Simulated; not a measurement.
## SnSe2 monolayer (1T): energy less the reference against strain, fitted and tested on a withheld row

System: SnSe2 monolayer (1T), 1 Sn and 2 Se in the cell. From the study “SnSe2 monolayer (1T): modes against uniaxial strain along a, the zigzag direction, with the width clamped”.

Method: DFT PBE, scalar-relativistic, plane waves, PAW; PAW set soft_1. Settings shared by all rows: cutoff 420 eV. The width is clamped, so the contraction across the strain that a free sheet shows is left out. Spin-orbit coupling is left out, which can matter for the heavy elements here. The starting cell was built on a prototype and not taken from a measurement. Only the zone centre was solved, so an instability at another wavevector cannot show here.

Energies are extrapolated to zero smearing, and E0 is that at rest; the cell is clamped and the atoms are relaxed.

Computed values, one withheld:

```
strain (%)  energy less the reference (meV/atom)
        -3                                  7.78
        -2                                  3.37
        -1                                     ?
         0                                  0.00
         1                                  0.78
         2                                  3.02
         3                                  6.60
         4                                 11.40
         5                                 17.31
```

Q: Fit the rows given and predict the energy less the reference at strain = -1 %.

**Law.** Counted from rest, the energy starts with the square of the strain, and a cubic term holds the first anharmonic part. In symbols, E = c2 x² + c3 x³, x in %, with energy less the reference in meV/atom.

**Fit.** Least squares on 7 rows gives c2 = 0.79927 and c3 = -0.02147.

| strain (%) | computed | fit | computed − fit |
| --- | --- | --- | --- |
| -3 | 7.78 | 7.773 | 0.007 |
| -2 | 3.37 | 3.369 | 0.001 |
| 1 | 0.78 | 0.778 | 0.002 |
| 2 | 3.02 | 3.025 | -0.005 |
| 3 | 6.60 | 6.614 | -0.014 |
| 4 | 11.40 | 11.414 | -0.014 |
| 5 | 17.31 | 17.298 | 0.012 |

The cubic term is negative, so stretching costs less than compression of the same size.

**Prediction.** At strain = -1 % the law predicts 0.821 meV/atom. The computed value is 0.82 meV/atom, within one unit of its last digit of the prediction. The row lies between fitted rows, so this is an interpolation. The miss is of the size of the rounding of the printed values.

Wall times in the study that this comes from, which may hold more runs than are used here (PBE, SnSe2, 3 atoms, cutoff 420 eV), all on 4 threads of Arm Neoverse V2, shared host:

| run | k-mesh | runs | wall time |
| --- | --- | --- | --- |
| cell relaxation | 6×6×1 | 1 | 9.1 s |
| cell relaxation | 9×9×1 | 2 | 12 to 13 s each |
| DFPT phonons | 9×9×1 | 9 | 50 to 71 s each |
| relaxation of atoms | 9×9×1 | 8 | 15 to 20 s each |

[Logs are printed without paths, hosts, clocks, repeated set-up lines and the standing remarks that a program may print on its own settings, such as how far it seeks lower states.]

[Hosts, paths, dates, database ids (printed as entryN), source tags and the programs' standing remarks are cut or masked in the printed files.]
